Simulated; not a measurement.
# Simulated STM of Au(210), part 4 of 4

What would an STM show on Au(210) at several biases?

Plane-wave DFT, PBE-D3(BJ), built-in PAW (the session's first sound run).

So far, work function, upper face (eV): step 2 (relaxing the slab, PBE D3(BJ)) 5.06; step 3 (images and spectra, PBE D3(BJ)) 5.03; step 4 (another functional: hamiltonian.xc = "lda") 5.44; step 5 (another functional: hamiltonian.xc = "rpbe") 4.86.

### 7. A changed input

This step: plane-wave DFT, PBE-D3(BJ), built-in PAW; Tersoff-Hamann images, but for the change named below.

Another changed input: it repeats the earlier run that gave the images with hamiltonian.xc from pbe to lda and scf.mixing.preconditioner to resta; its output block differs too.

input.yaml

```yaml
crystal:
  lattice:
    - [4.08, 0.0, 0.0]
    - [-2.04, 4.56157867, 0.0]
    - [0.0, 0.0, 25.2108416134]
  atoms:
    - { symbol: Au, position: [0.1, 0.2, 0.3371565349] }
    - { symbol: Au, position: [0.8, 0.6, 0.3733439716] }
    - { symbol: Au, position: [0.5, 0.0, 0.4095314083] }
    - { symbol: Au, position: [0.2034224254, 0.4055942536, 0.4475020841] }
    - { symbol: Au, position: [0.9050074036, 0.8082211591, 0.4850066782] }
    - { symbol: Au, position: [0.6020358164, 0.2017358402, 0.5215636908] }
    - { symbol: Au, position: [0.3015001266, 0.6006314241, 0.556569815] }
    - { symbol: Au, position: [0.0116156481, 0.0184616086, 0.5978700912] }
    - { symbol: Au, position: [0.7060896153, 0.4064991286, 0.6362317129] }
    - { symbol: Au, position: [0.402162786, 0.7989486998, 0.6623925358] }
kpoints:
  mp_grid: { grid: [16, 14, 1] }
hamiltonian:
  xc: lda
  dispersion: d3bj
scf:
  occupations: { method: fermi_dirac, width: 0.05 }
  convergence: { dr2_threshold: 1.0e-09 }
  n_extra_bands: 22
  mixing: { preconditioner: resta }
efield:
  axis: 3
  dipole_correction: true
  ramp_position: 0.97
  ramp_width: 0.06
output:
  band_densities: [{ e_range: [-0.7, 0] }, { e_range: [0, 0.7] }]
  write_potential: true
  write_density: true
  volumetric_format: npy
```

Run with:

```console
dft run input.yaml --threads 4 --pin off --max-ram 6144MiB --backend cpu --events-out ev --progress --plain --runs-dir out
```

Numbers of over 12 decimals in the logs are rounded to 6 here.

The log of the run:

```text
Warning: the engine holds no damping parameters fitted to this dispersion correction and functional, so the run takes those fitted to pbe (hamiltonian.dispersion, under Limitations)
[...]
Crystal: 10 atoms, lattice volume = 469.205 Å³
Basis set: ecut = 420 eV, 9201 PW (Γ)
Bands: 117, of which v1, the nominal top of the filled ones, is band 95 counted from 1 (94 counted from 0)
Symmetry: 1 space group operations
[...]
k-points: 114 of 224 (time reversal used)
[...]
SCF iter   1: F=—  HF=-128650.684315 eV  |F-HF|=—  |Δ(HF+E_count)|=         —  Δρ=5.57e-3  dr2=5.15e-1  ethr=1.77e-3  p=-0.004 e·Å  D=-1.53e-3 V/Å  ΔV_dip=0.04 eV  dr2_dipole=2.37e-3  V_vac-E_F(+/−)=4.97/4.93 eV  ⟨swp⟩=7.2  Hψ=55659  notcnv=0  defer=779
[...]
SCF iter  15: F=-128650.646203 eV  HF=-128650.646203 eV  |F-HF|=4.66e-10  |Δ(HF+E_count)|=   5.53e-9  Δρ=3.32e-7  dr2=7.96e-10  ethr=1.00e-12  p=-0.008 e·Å  D=-3.20e-3 V/Å  ΔV_dip=0.08 eV  dr2_dipole=1.12e-10  V_vac-E_F(+/−)=5.44/5.36 eV  ⟨swp⟩=17.6  Hψ=63499  notcnv=0
SCF 1 converged in 15 iterations: F = -128650.646203 eV  dr2 = 7.96e-10
[...]
SCF converged after 15 iterations
Stability not checked: this state was not tested for a lower state beside it, because the mixer in use, unlike msr1, does not test its closes by its own steps (another_mixer; see scf.mixing.algorithm and scf.lower_state_search)
Free energy (F): -128650.646203 eV
[...]
Internal energy: -128650.623028 eV  (E = F + TS)
E sigma→0 (E₀):  -128650.634615 eV
Entropy (-TS):   -0.023175 eV (-2.318 meV/atom)
Fermi energy:    3.827702 eV
Dipole field:    D = -0.003192 V/Å  (p = -0.008277 e·Å, saw-weighted, corrected)
Work function:   Φ+ = 5.4411 eV   Φ− = 5.3607 eV
[...]
--- Band table (eV; the first three rows and the last of 114) ---
  k-point 0: bands = [... 91 lower, 2.3631, 2.4344, 2.9933, 4.7505, 5.6190, 6.0721, 6.5486, 6.9453, ... 18 higher]
  k-point 1: bands = [... 91 lower, 2.3278, 2.4532, 3.0112, 4.7048, 4.9871, 5.7585, 6.7069, 7.2109, ... 18 higher]
  k-point 2: bands = [... 91 lower, 2.3326, 2.4604, 3.0611, 3.9968, 4.6707, 5.1944, 6.2534, 7.3061, ... 18 higher]
  k-point 113: bands = [... 91 lower, 2.2542, 2.6159, 2.7322, 3.3942, 4.0381, 4.1516, 5.2912, 5.4395, ... 18 higher]
--- Band densities, each state counted as filled ---
  window                                       electrons  max residual (eV)  cut levels
  e_range: [-0.7, 0]                            2.303571             5.1e-6           0
  e_range: [0, 0.7]                             2.026786             4.8e-4           0
```

The job ended after 2.3 min (4 threads of Intel Xeon 6975P-C (Granite Rapids), shared host; peak memory 5.9 GiB; 9.3 min of CPU time).

This step gave:

| Property | Result |
| --- | --- |
| energy at zero smearing | -128650.6346 eV |
| work function, upper face | 5.441 eV |
| work function, lower face | 5.361 eV |
| dipole along the normal | -0.008277 e·Å |
| decay constant at -0.7 V | 1.283 Å⁻¹ |
| decay constant at +0.7 V | 1.285 Å⁻¹ |
| step between the vacuum levels | 0.08048 eV |

Tip height over the top atom over a1 and a2. Constant current at the density 2.532e-05 e/Å^3, sample bias -0.7 V.

Ten even steps from '0' (3.25 Å) to '9' (3.70 Å):
```
445556677888889888887776655544
556667788899999999888776665555
666778889999999999988776666556
667788899999999999887776666666
677788899999999988877766655666
667778888999888887766665555556
666777778888777766655555555555
555666666666666555544444444445
444555555555544444333333333344
333333333333333332222222222233
222222222222222222222222222222
111111111111111111111111111111
000000000001111112222221111100
000000000111122222332222211110
000000111222333444444333322111
111112223344455555555444333221
222233344556666666666655443332
333445556677778887777666554443
```
Columns: a1 from 0 to 0.967; rows upwards: a2 from 0 to 0.944.

Tip height over the top atom over a1 and a2. Constant current at the density 1.842e-05 e/Å^3, sample bias +0.7 V.

Ten even steps from '_' (3.27 Å) to '@' (3.69 Å):
```
------==++++****####%%%%%%@@@@@@%%%%%%%%####**++++====------
====++++****####%%%%@@@@@@@@@@@@@@@@%%%%####****++======--==
==++++**####%%%%@@@@@@@@@@@@@@@@@@@@%%%%####**++++++========
++****####%%%%@@@@@@@@@@@@@@@@@@@@%%%%####****++++========++
++****####%%%%@@@@@@@@@@@@@@@@@@%%%%####****++++++======++++
******####%%%%%%%%@@@@@@@@%%%%%%######****++++++========++++
++****########%%%%%%%%%%%%######******++++++============++++
++++********############********++++++====================++
==++++++++++++++++++++++++++++==========------------========
--==========================--------------------------------
::::::::::::::::::::::::::--------------------------------::
......................::::::::::----------------::::::::::::
..______________........::::::------------------::::::::....
________________......::::------==========--------::::....__
______________....::::----======++++++++======----::::....__
________....::::----====++++++********++++++====----::::....
........::::--====++++******##########******++++==----::::..
::::::----====++****######%%%%%%%%%%######****++====----::::
```
Columns: a1 from 0 to 0.967; rows upwards: a2 from 0 to 0.944.

```csv
quantity,this run,earlier run,difference
"work function, upper face (eV)",5.441,5.033,0.41
"work function, lower face (eV)",5.361,4.957,0.40
dipole along the normal (e·Å),-0.008277,-0.007768,-5.1e-4
decay constant at -0.7 V (Å⁻¹),1.283,1.232,0.051
"corrugation at -0.7 V, setpoint from 3.5 Å (Å)",0.4535,0.4746,-0.021
decay constant at +0.7 V (Å⁻¹),1.285,1.231,0.055
"corrugation at +0.7 V, setpoint from 3.5 Å (Å)",0.4292,0.4441,-0.015
```

What moves beyond 0.01 in its unit (for the dipole 0.5 % and 5e-5 e·Å, for corrugations under 0.1 Å a tenth of their size): work function, upper face (+0.409 eV), work function, lower face (+0.404 eV), dipole along the normal (-0.00051 e·Å), decay constant at +0.7 V (+0.0549 Å⁻¹) and decay constant at -0.7 V (+0.0507 Å⁻¹), among others.

### 8. What came out

```
work function                                                         : 5.03 eV
filled states, sample bias -0.2 V, setpoint the mean density at 3.5 Å : corrugation 0.50 Å, highest over Au
filled states, sample bias -0.7 V, setpoint the mean density at 3.5 Å : corrugation 0.47 Å, highest over Au
filled states, sample bias -1.5 V, setpoint the mean density at 3.5 Å : corrugation 0.44 Å, highest over Au
empty states, sample bias +0.2 V, setpoint the mean density at 3.5 Å  : corrugation 0.49 Å, highest over Au
empty states, sample bias +0.7 V, setpoint the mean density at 3.5 Å  : corrugation 0.44 Å, highest over Au
empty states, sample bias +1.5 V, setpoint the mean density at 3.5 Å  : corrugation 0.47 Å, highest over Au
```

The bright spots lie over Au in the filled states and over Au in the empty states, with corrugations from 0.44 to 0.50 Å. Between 3 and 5 Å the density falls as exp(−2κz) with κ from 1.08 to 1.24 Å⁻¹, so the current drops by a factor of 8.6 to 12 per ångström. On this stepped face the corrugation is mostly the profile of the step. The Tersoff-Hamann model takes an s-wave tip and leaves out forces between tip and sample. The in-plane cell was held at the value typed in, not relaxed. Spin-orbit coupling is left out, which matters for the bands of elements this heavy.

[Logs are printed without paths, hosts, clocks, repeated set-up lines and the standing remarks that a program may print on its own settings, such as how far it seeks lower states.]

[Hosts, paths, dates, database ids (printed as entryN), source tags and the programs' standing remarks are cut or masked in the printed files.]
